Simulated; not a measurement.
# Minibands of AlN/GaN superlattices, part 2 of 5

How do the layer thicknesses change the gap of AlN/GaN? The crystals are AlN zinc blende(001) and GaN zinc blende(001), on a common net of side 3.111 Å (+0.0 % and -3.3 % against typed lattice constants near PBE's). Layer spacings come from each crystal relaxed along the normal on that net, and the joins take bond lengths estimated from both crystals. The stacks are then relaxed. The first steps treat the bulk crystals alone. LDA has lattice constants of its own, so the true strain differs.

LDA DFT, plane waves, PAW files (the session's first sound run).

So far, gap on path (eV): step 3 (band edges, strain -0.0001, crystal AlN zinc blende(001)) 3.09.

## (4) Relaxing along the normal, strain -0.0331, crystal GaN zinc blende(001)

System of this step: GaN. It takes space group I-4m2 (No. 119, tetragonal). The conventional cell has a = 3.111 Å, b = 3.111 Å, c = 4.655 Å, α = 90.00°, β = 90.00°, γ = 90.00°. Nearest to Ga lie 4 N at 1.94 Å. Nearest to N lie 4 Ga at 1.94 Å. Farther neighbours and most contacts between anions are not listed.

The crystal is held to the common net and relaxed along the normal.

The input, input.yaml:

```yaml
crystal:
  lattice:
    - [3.111, 0.0, 0.0]
    - [0.0, 3.111, 0.0]
    - [0.0, 0.0, 4.6552671252]
  atoms:
    - { symbol: Ga, position: [0.0, 0.0, 0.0] }
    - { symbol: "N", position: [0.5, 0.0, 0.25] }
    - { symbol: Ga, position: [0.5, 0.5, 0.5] }
    - { symbol: "N", position: [0.0, 0.5, 0.75] }
kpoints:
  mp_grid: { grid: [8, 8, 6] }
scf:
  occupations: { method: fixed }
  max_iter: 120
hamiltonian:
  xc: lda
output: {}
relax:
  f_tol: 0.01
  max_steps: 40
  cell: { fix: [a, b, angles] }
```

Run with:

```console
dft run input.yaml --threads 4 --pin off --max-ram 10240MiB --backend cpu --events-out ev --progress --plain --runs-dir out
```

Numbers of over 12 decimals in the logs are rounded to 6 here.

Log:

```text
[...]
Crystal: 4 atoms, lattice volume = 45.055 Å³
Basis set: ecut = 420 eV, 895 PW (Γ)
Bands: 22, of which v1, the nominal top of the filled ones, is band 18 counted from 1 (17 counted from 0)
Symmetry: 16 space group operations
[...]
k-points: 60 of 384 (time reversal used)
[...]
SCF iter   1: F=—  HF=-8164.135878 eV  |F-HF|=—  |Δ(HF+E_count)|=         —  Δρ=1.31e-2  dr2=7.42e-2  ethr=1.77e-3  ⟨swp⟩=4.4  Hψ=4646  notcnv=0  defer=76
[...]
SCF iter   6: F=-8164.113941 eV  HF=-8164.113941 eV  |F-HF|=6.33e-9  |Δ(HF+E_count)|=   3.43e-9  Δρ=8.16e-6  dr2=1.26e-8  ethr=2.78e-10  ⟨swp⟩=4.0  Hψ=4780  notcnv=0
SCF 1 converged in 6 iterations: F = -8164.113941 eV  dr2 = 1.26e-8
[...]
relax step   1: F+E_penalty+E_count = -8164.11394148 eV  Δ(F+E_penalty+E_count) = +0.000e0 eV  max|allowed force component| = 6.072e-17 eV/Å  Δτ_max = 0.0000 Å  P = -3.851 GPa  Ω = 45.055 Å³  fix = [a, b, alpha, beta, gamma]  reactions: a -1.024, b -1.024 GPa  (6 SCF iters, dr2 threshold 1.00e-7 eV, accepted)
Crystal: 4 atoms, lattice volume = 44.181 Å³
Basis set: ecut = 420 eV, 879 PW (Γ)
[...]
SCF iter   5: F=-8164.152381 eV  HF=-8164.152381 eV  |F-HF|=1.46e-8  |Δ(HF+E_count)|=   4.56e-6  Δρ=3.58e-5  dr2=2.04e-7  ethr=1.11e-9  ⟨swp⟩=3.3  Hψ=6019  notcnv=0
SCF 2 converged in 5 iterations: F = -8164.152381 eV  dr2 = 2.04e-7
relax step   2: F+E_penalty+E_count = -8164.15238067 eV  Δ(F+E_penalty+E_count) = -3.844e-2 eV  max|allowed force component| = 7.980e-17 eV/Å  Δτ_max = 0.0000 Å  P = +0.174 GPa  Ω = 44.181 Å³  energy of the carried Pulay correction = +3.507e-3 eV  fix = [a, b, alpha, beta, gamma]  reactions: a +1.893, b +1.893 GPa  (5 SCF iters, dr2 threshold 4.00e-7 eV, accepted)
Crystal: 4 atoms, lattice volume = 43.724 Å³
Basis set: ecut = 420 eV, 855 PW (Γ)
[...]
SCF iter   5: F=-8164.158799 eV  HF=-8164.158799 eV  |F-HF|=6.03e-9  |Δ(HF+E_count)|=   1.32e-6  Δρ=1.92e-5  dr2=5.92e-8  ethr=1.11e-9  ⟨swp⟩=5.0  Hψ=5651  notcnv=0
SCF 3 converged in 5 iterations: F = -8164.158799 eV  dr2 = 5.92e-8
relax step   3: F+E_penalty+E_count = -8164.15879872 eV  Δ(F+E_penalty+E_count) = -6.418e-3 eV  max|allowed force component| = 7.286e-17 eV/Å  Δτ_max = 0.0000 Å  P = +2.427 GPa  Ω = 43.724 Å³  energy of the carried Pulay correction = +5.369e-3 eV  fix = [a, b, alpha, beta, gamma]  reactions: a +3.601, b +3.601 GPa  (5 SCF iters, dr2 threshold 4.00e-7 eV, accepted)
[...]
relax step   4: F+E_penalty+E_count = -8164.15875672 eV  Δ(F+E_penalty+E_count) = +4.201e-5 eV  max|allowed force component| = 1.284e-16 eV/Å  Δτ_max = 0.0000 Å  P = +2.372 GPa  Ω = 43.735 Å³  energy of the carried Pulay correction = +5.324e-3 eV  fix = [a, b, alpha, beta, gamma]  reactions: a +3.559, b +3.559 GPa  (4 SCF iters, dr2 threshold 1.59e-8 eV, accepted)
[...]
relax step   5: F+E_penalty+E_count = -8164.15431982 eV  Δ(F+E_penalty+E_count) = +4.437e-3 eV  max|allowed force component| = 1.318e-16 eV/Å  Δτ_max = 0.0000 Å  P = +2.232 GPa  Ω = 43.735 Å³  fix = [a, b, alpha, beta, gamma]  reactions: a +3.465, b +3.465 GPa  stress off target by 2.34e-1 GPa on what of the cell is left free  SCF on the basis re-selected at this cell (its energy is not comparable with the rows above)  (5 SCF iters)
[...]
relax step   6: F+E_penalty+E_count = -8164.15447380 eV  Δ(F+E_penalty+E_count) = -1.540e-4 eV  max|allowed force component| = 1.700e-16 eV/Å  Δτ_max = 0.0000 Å  P = +2.390 GPa  Ω = 43.703 Å³  energy of the carried Pulay correction = +1.310e-4 eV  fix = [a, b, alpha, beta, gamma]  reactions: a +3.586, b +3.586 GPa  (3 SCF iters, dr2 threshold 1.36e-7 eV, accepted)
[...]
SCF iter   5: F=-8164.154399 eV  HF=-8164.154399 eV  |F-HF|=1.27e-11  |Δ(HF+E_count)|=  1.82e-12  Δρ=1.60e-7  dr2=6.79e-12  ethr=1.00e-12  ⟨swp⟩=4.1  Hψ=4769  notcnv=0
SCF 7 converged in 5 iterations: F = -8164.154399 eV  dr2 = 6.79e-12
relax step   7: F+E_penalty+E_count = -8164.15439920 eV  Δ(F+E_penalty+E_count) = +7.460e-5 eV  max|allowed force component| = 1.631e-16 eV/Å  Δτ_max = 0.0000 Å  P = +2.389 GPa  Ω = 43.703 Å³  fix = [a, b, alpha, beta, gamma]  reactions: a +3.586, b +3.586 GPa  stress off target by 4.70e-3 GPa on what of the cell is left free  SCF on the basis re-selected at this cell (its energy is not comparable with the rows above)  (5 SCF iters)
[...]
SCF converged after 5 iterations
Free energy (F): -8164.154399 eV
[...]
Internal energy: -8164.154399 eV  (E = F + TS)
E sigma→0 (E₀):  -8164.154399 eV
Fermi energy:    10.048256 eV
[...]
--- Stress (GPa, compression-positive) ---
        3.585800       0.000000       0.000000
        0.000000       3.585800      -0.000000
        0.000000       0.000000      -0.004704
  P = ⅓ Tr σ = 2.3890 GPa (23.890 kbar)
--- Relaxed structure (5 steps of the walk, 5 accepted, 2 SCFs on fresh bases) ---
[...]
cell:  # Å, volume = 43.7031 Å³
    - [3.111, 0.0, 0]
    - [0.0, 3.111, 0.0]
    - [0, 0.0, 4.515567]
  atoms:
    - { symbol: Ga, position: [0, 0, 0] }
    - { symbol: N, position: [0.5, 0, 0.25] }
    - { symbol: Ga, position: [0.5, 0.5, 0.5] }
    - { symbol: N, position: [0, 0.5, 0.75] }
```

Wall time 10 s (4 threads of Intel Xeon Platinum 8488C (Sapphire Rapids), shared host); peak memory 0.45 GiB; 40 s of CPU time.

Step by step:

| step | energy less that of the first step (eV) | largest force component (eV/Å) | pressure (GPa) | volume (Å³) |
| --- | --- | --- | --- | --- |
| 1 | 0.0000 | 0.0000 | -3.85 | 45.06 |
| 2 | -0.0384 | 0.0000 | 0.17 | 44.18 |
| 3 | -0.0449 | 0.0000 | 2.43 | 43.72 |
| 4 | -0.0448 | 0.0000 | 2.37 | 43.73 |
| 5* | -0.0404 | 0.0000 | 2.23 | 43.73 |
| 6 | -0.0405 | 0.0000 | 2.39 | 43.70 |
| 7* | -0.0405 | 0.0000 | 2.39 | 43.70 |

Relaxation steps marked * repeat the geometry before them on a plane-wave basis chosen anew for their cell, so energy and pressure can jump there.

Forces are held to the 16 operations that the run works with; a distortion that breaks them can't arise in this run.

| conventional cell, symmetrised | before | after | change |
| --- | --- | --- | --- |
| a (Å) | 3.111 | 3.111 | +0.0 % |
| b (Å) | 3.111 | 3.111 | +0.0 % |
| c (Å) | 4.655 | 4.516 | -3.0 % |
| volume (Å³/atom) | 11.26 | 10.93 | -3.0 % |

The relaxed structure:

```xyz
4
Lattice="3.1110 0.0000 0.0000 0.0000 3.1110 0.0000 0.0000 0.0000 4.5156" Properties=species:S:1:pos:R:3 pbc="T T T"
Ga    0.0000    0.0000    0.0000
N     1.5555    0.0000    1.1289
Ga    1.5555    1.5555    2.2578
N     0.0000    1.5555    3.3867
```

This step gave:

```yaml
free_energy: -8164.1544 eV
fermi_energy: 10.05 eV
pressure: 2.389 GPa
```

## (5) Band edges, strain -0.0331, crystal GaN zinc blende(001)

The band edges of the next crystal.

Edit input.yaml of step 4 so:

```diff
@@ -4,3 +4,3 @@
     - [0.0, 3.111, 0.0]
-    - [0.0, 0.0, 4.6552671252]
+    - [0.0, 0.0, 4.515566787]
   atoms:
@@ -12,2 +12,3 @@
   mp_grid: { grid: [8, 8, 6] }
+  band_path: { path: [VBM, CBM], npoints: 24 }
 scf:
@@ -17,6 +18,7 @@
   xc: lda
-output: {}
-relax:
-  f_tol: 0.01
-  max_steps: 40
-  cell: { fix: [a, b, angles] }
+output:
+  eigenvalues: true
+checkpoint:
+  write: GaN.run
+  compress: false
+  write_wavefunctions: false
```

Log:

```text
[...]
Crystal: 4 atoms, lattice volume = 43.703 Å³
Basis set: ecut = 420 eV, 855 PW (Γ)
Bands: 22, of which v1, the nominal top of the filled ones, is band 18 counted from 1 (17 counted from 0)
Symmetry: 16 space group operations
[...]
k-points: 60 of 384 (time reversal used)
[...]
SCF iter   1: F=—  HF=-8164.174819 eV  |F-HF|=—  |Δ(HF+E_count)|=         —  Δρ=1.29e-2  dr2=6.78e-2  ethr=1.77e-3  ⟨swp⟩=4.5  Hψ=4644  notcnv=0  defer=86
[...]
SCF iter   6: F=-8164.154399 eV  HF=-8164.154399 eV  |F-HF|=9.05e-9  |Δ(HF+E_count)|=   2.87e-9  Δρ=9.02e-6  dr2=1.59e-8  ethr=2.78e-10  ⟨swp⟩=4.7  Hψ=4496  notcnv=0
SCF 1 converged in 6 iterations: F = -8164.154399 eV  dr2 = 1.59e-8
[...]
SCF converged after 6 iterations
Free energy (F): -8164.154399 eV
[...]
Internal energy: -8164.154399 eV  (E = F + TS)
E sigma→0 (E₀):  -8164.154399 eV
Fermi energy:    10.048309 eV
[...]
--- Band table (eV; the first three rows and the last of 60) ---
  k-point 0: bands = [... 14 lower, 7.2451, 9.9168, 10.0483, 10.0483, 12.0347, 13.4047, 17.0375, 20.3925]
  k-point 1: bands = [... 14 lower, 7.4032, 9.1362, 9.8137, 9.8137, 12.8191, 13.6469, 17.1314, 19.8692]
  k-point 2: bands = [... 14 lower, 7.8483, 7.8483, 9.2232, 9.2232, 14.0111, 14.2573, 17.3372, 18.6632]
  k-point 59: bands = [... 14 lower, 6.0653, 6.0653, 6.0888, 6.0888, 16.0853, 16.0853, 18.6401, 18.6401]
```

It took 2 s on 4 threads; peak memory 0.43 GiB.

This step gave:

| Property | Result |
| --- | --- |
| gap on the k-mesh | 1.986 eV |
| gap on path | 1.986 eV, by band count; negative where bands overlap |

Levels at VBM (eV): -6.65, -2.80, -2.80, -0.13, 0.00, 0.00, 1.99, 3.36, 6.99.

The searched edges give 1.99 eV, as on the mesh.

## (6) Relaxation, stack AlN 2 / GaN 6, atomic layers of each crystal 2×6

System of this step: AlN (2) / GaN (6). The cell holds 8 atoms: 4 N, 1 Al and 3 Ga. Cell: a = 3.111 Å, b = 3.111 Å, c = 8.912 Å, α = 90.0°, β = 90.0°, γ = 90.0°. Regions: 0: AlN, 2 atoms (1 N and 1 Al); 1: GaN, 6 atoms (3 N and 3 Ga). The structure's axis is c.

The stack is relaxed at a fixed cell, since the spacings at the joins were only estimated. The total length stays as laid.

The input, input.yaml:

```yaml
crystal:
  lattice:
    - [3.111, 0.0, 0.0]
    - [0.0, 3.111, 0.0]
    - [0.0, 0.0, 8.9122482067]
  atoms:
    - { symbol: "N", position: [0.5, 0.0, 0.0] }
    - { symbol: Al, position: [0.5, 0.5, 0.1199698969] }
    - { symbol: "N", position: [0.0, 0.5, 0.2423442481] }
    - { symbol: Ga, position: [0.0, 0.0, 0.3690116917] }
    - { symbol: "N", position: [0.5, 0.0, 0.4956791352] }
    - { symbol: Ga, position: [0.5, 0.5, 0.6223465788] }
    - { symbol: "N", position: [0.0, 0.5, 0.7490140224] }
    - { symbol: Ga, position: [0.0, 0.0, 0.8756814659] }
kpoints:
  mp_grid: { grid: [8, 8, 4] }
scf:
  occupations: { method: fixed }
  max_iter: 120
hamiltonian:
  xc: lda
output:
  eigenvalues: false
  forces: true
relax:
  f_tol: 0.02
  max_steps: 40
```

Log:

```text
settings of this run that can trade accuracy for cost: output.eigenvalues: false. Do not mix this run's numbers with those of runs without the same settings; the input reference describes each key
[...]
Crystal: 8 atoms, lattice volume = 86.256 Å³
Basis set: ecut = 420 eV, 1701 PW (Γ)
Bands: 39, of which v1, the nominal top of the filled ones, is band 31 counted from 1 (30 counted from 0)
Symmetry: 4 space group operations
[...]
k-points: 75 of 256 (time reversal used)
[...]
SCF iter   1: F=—  HF=-13136.065541 eV  |F-HF|=—  |Δ(HF+E_count)|=         —  Δρ=1.20e-2  dr2=1.23e-1  ethr=1.77e-3  ⟨swp⟩=4.7  Hψ=9922  notcnv=0  defer=395
[...]
SCF iter   6: F=-13136.027893 eV  HF=-13136.027893 eV  |F-HF|=9.10e-8  |Δ(HF+E_count)|=   1.80e-6  Δρ=1.40e-5  dr2=1.44e-7  ethr=1.21e-8  ⟨swp⟩=2.3  Hψ=10198  notcnv=0
SCF 1 converged in 6 iterations: F = -13136.027893 eV  dr2 = 1.44e-7
[...]
relax step   1: F+E_penalty+E_count = -13136.02789317 eV  Δ(F+E_penalty+E_count) = +0.000e0 eV  max|allowed force component| = 5.870e-1 eV/Å  Δτ_max = 0.0000 Å  (6 SCF iters, dr2 threshold 1.00e-5 eV, accepted)
[...]
SCF iter   4: F=-13136.041526 eV  HF=-13136.041529 eV  |F-HF|=3.25e-6  |Δ(HF+E_count)|=   1.50e-5  Δρ=6.26e-5  dr2=5.01e-6  ethr=3.47e-8  ⟨swp⟩=4.0  Hψ=9583  notcnv=0
SCF 2 converged in 4 iterations: F = -13136.041526 eV  dr2 = 5.01e-6
relax step   2: F+E_penalty+E_count = -13136.04152552 eV  Δ(F+E_penalty+E_count) = -1.363e-2 eV  max|allowed force component| = 2.860e-1 eV/Å  Δτ_max = 0.0160 Å  (4 SCF iters, dr2 threshold 2.15e-5 eV, accepted)
SCF iter   1: F=—  HF=-13136.045912 eV  |F-HF|=—  |Δ(HF+E_count)|=         —  Δρ=1.23e-3  dr2=2.28e-3  ethr=3.24e-5  ⟨swp⟩=3.3  Hψ=6443  notcnv=0  defer=225
[...]
SCF iter   4: F=-13136.045209 eV  HF=-13136.045211 eV  |F-HF|=1.92e-6  |Δ(HF+E_count)|=   9.26e-6  Δρ=4.94e-5  dr2=2.93e-6  ethr=8.25e-9  ⟨swp⟩=4.9  Hψ=10213  notcnv=0
SCF 3 converged in 4 iterations: F = -13136.045209 eV  dr2 = 2.93e-6
relax step   3: F+E_penalty+E_count = -13136.04520858 eV  Δ(F+E_penalty+E_count) = -3.683e-3 eV  max|allowed force component| = 5.321e-3 eV/Å  Δτ_max = 0.0137 Å  (4 SCF iters, dr2 threshold 5.11e-6 eV, accepted)
[...]
SCF iter   4: F=-13136.045209 eV  HF=-13136.045210 eV  |F-HF|=4.33e-9  |Δ(HF+E_count)|=   1.26e-7  Δρ=2.93e-6  dr2=6.92e-9  ethr=1.61e-10  ⟨swp⟩=4.1  Hψ=9978  notcnv=0
SCF 4 converged in 4 iterations: F = -13136.045209 eV  dr2 = 6.92e-9
relax step   4: F+E_penalty+E_count = -13136.04520950 eV  Δ(F+E_penalty+E_count) = -9.172e-7 eV  max|allowed force component| = 4.808e-3 eV/Å  Δτ_max = 0.0000 Å  (4 SCF iters, accepted)
SCF converged after 4 iterations
Free energy (F): -13136.045209 eV
[...]
Internal energy: -13136.045209 eV  (E = F + TS)
E sigma→0 (E₀):  -13136.045209 eV
Fermi energy:    9.271912 eV
[...]
--- Forces (eV/Å), atoms counted from 1 ---
  atom   1  N     -0.00000000     0.00000000    -0.00303688
  atom   2  Al     0.00000000     0.00000000     0.00480335
  atom   3  N      0.00000000     0.00000000     0.00204040
  atom   4  Ga    -0.00000000     0.00000000    -0.00338972
  atom   5  N      0.00000000     0.00000000    -0.00113928
  atom   6  Ga    -0.00000000     0.00000000     0.00020505
  atom   7  N      0.00000000     0.00000000    -0.00014333
  atom   8  Ga    -0.00000000     0.00000000     0.00061977
  max |Σ_I F_I| component: 4.06e-5 eV/Å
--- Relaxed structure (4 steps of the walk, 4 accepted, 0 SCFs on fresh bases) ---
  F+E_penalty+E_count = -13136.04520950 eV   max|allowed force component| = 4.808e-3 eV/Å
  atoms:
    - { symbol: N, position: [0.500000, 0.0, 0.00333581] }
    - { symbol: Al, position: [0.500000, 0.500000, 0.121732] }
    - { symbol: N, position: [-1.0399434102207113e-18, 0.500000, 0.240164] }
    - { symbol: Ga, position: [-4.37004213805467e-19, 0.0, 0.368096] }
    - { symbol: N, position: [0.500000, 0.0, 0.495073] }
    - { symbol: Ga, position: [0.500000, 0.500000, 0.621763] }
    - { symbol: N, position: [-2.6463465551037867e-19, 0.500000, 0.748459] }
    - { symbol: Ga, position: [-1.2240668118499837e-19, 0.0, 0.875425] }
[...]
```

Wall time 7.9 s (4 threads); peak memory 0.53 GiB; 30 s of CPU time.

The steps of the relaxation:

| step | energy less that of the first step (eV) | largest force component (eV/Å) |
| --- | --- | --- |
| 1 | 0.0000 | 0.5870 |
| 2 | -0.0136 | 0.2860 |
| 3 | -0.0173 | 0.0053 |
| 4 | -0.0173 | 0.0048 |

Forces are held to the 4 operations that the run works with; a distortion that breaks them can't arise in this run.

The atoms that moved most (Å):

| atom | dx | dy | dz | length |
| --- | --- | --- | --- | --- |
| N1 | 0.000 | 0.000 | 0.030 | 0.030 |
| N3 | 0.000 | 0.000 | -0.019 | 0.019 |
| Al2 | 0.000 | 0.000 | 0.016 | 0.016 |
| Ga4 | 0.000 | 0.000 | -0.008 | 0.008 |
| N5 | 0.000 | 0.000 | -0.005 | 0.005 |
| Ga6 | 0.000 | 0.000 | -0.005 | 0.005 |

The relaxed structure:

```xyz
8
Lattice="3.1110 0.0000 0.0000 0.0000 3.1110 0.0000 0.0000 0.0000 8.9122" Properties=species:S:1:pos:R:3 pbc="T T T"
N     1.5555    0.0000    0.0297
Al    1.5555    1.5555    1.0849
N     0.0000    1.5555    2.1404
Ga    0.0000    0.0000    3.2806
N     1.5555    0.0000    4.4122
Ga    1.5555    1.5555    5.5413
N     0.0000    1.5555    6.6705
Ga    0.0000    0.0000    7.8020
```

Numbers from this step:

| Property | Result |
| --- | --- |
| free energy | -13136.0452 eV |
| Fermi energy | 9.272 eV |

The largest force component on a free atom ends at 0.0048 eV/Å.

(Part 2 of 5 ends here.)

[Logs are printed without paths, hosts, clocks, repeated set-up lines and the standing remarks that a program may print on its own settings, such as how far it seeks lower states.]

[Hosts, paths, dates, database ids (printed as entryN), source tags and the programs' standing remarks are cut or masked in the printed files.]
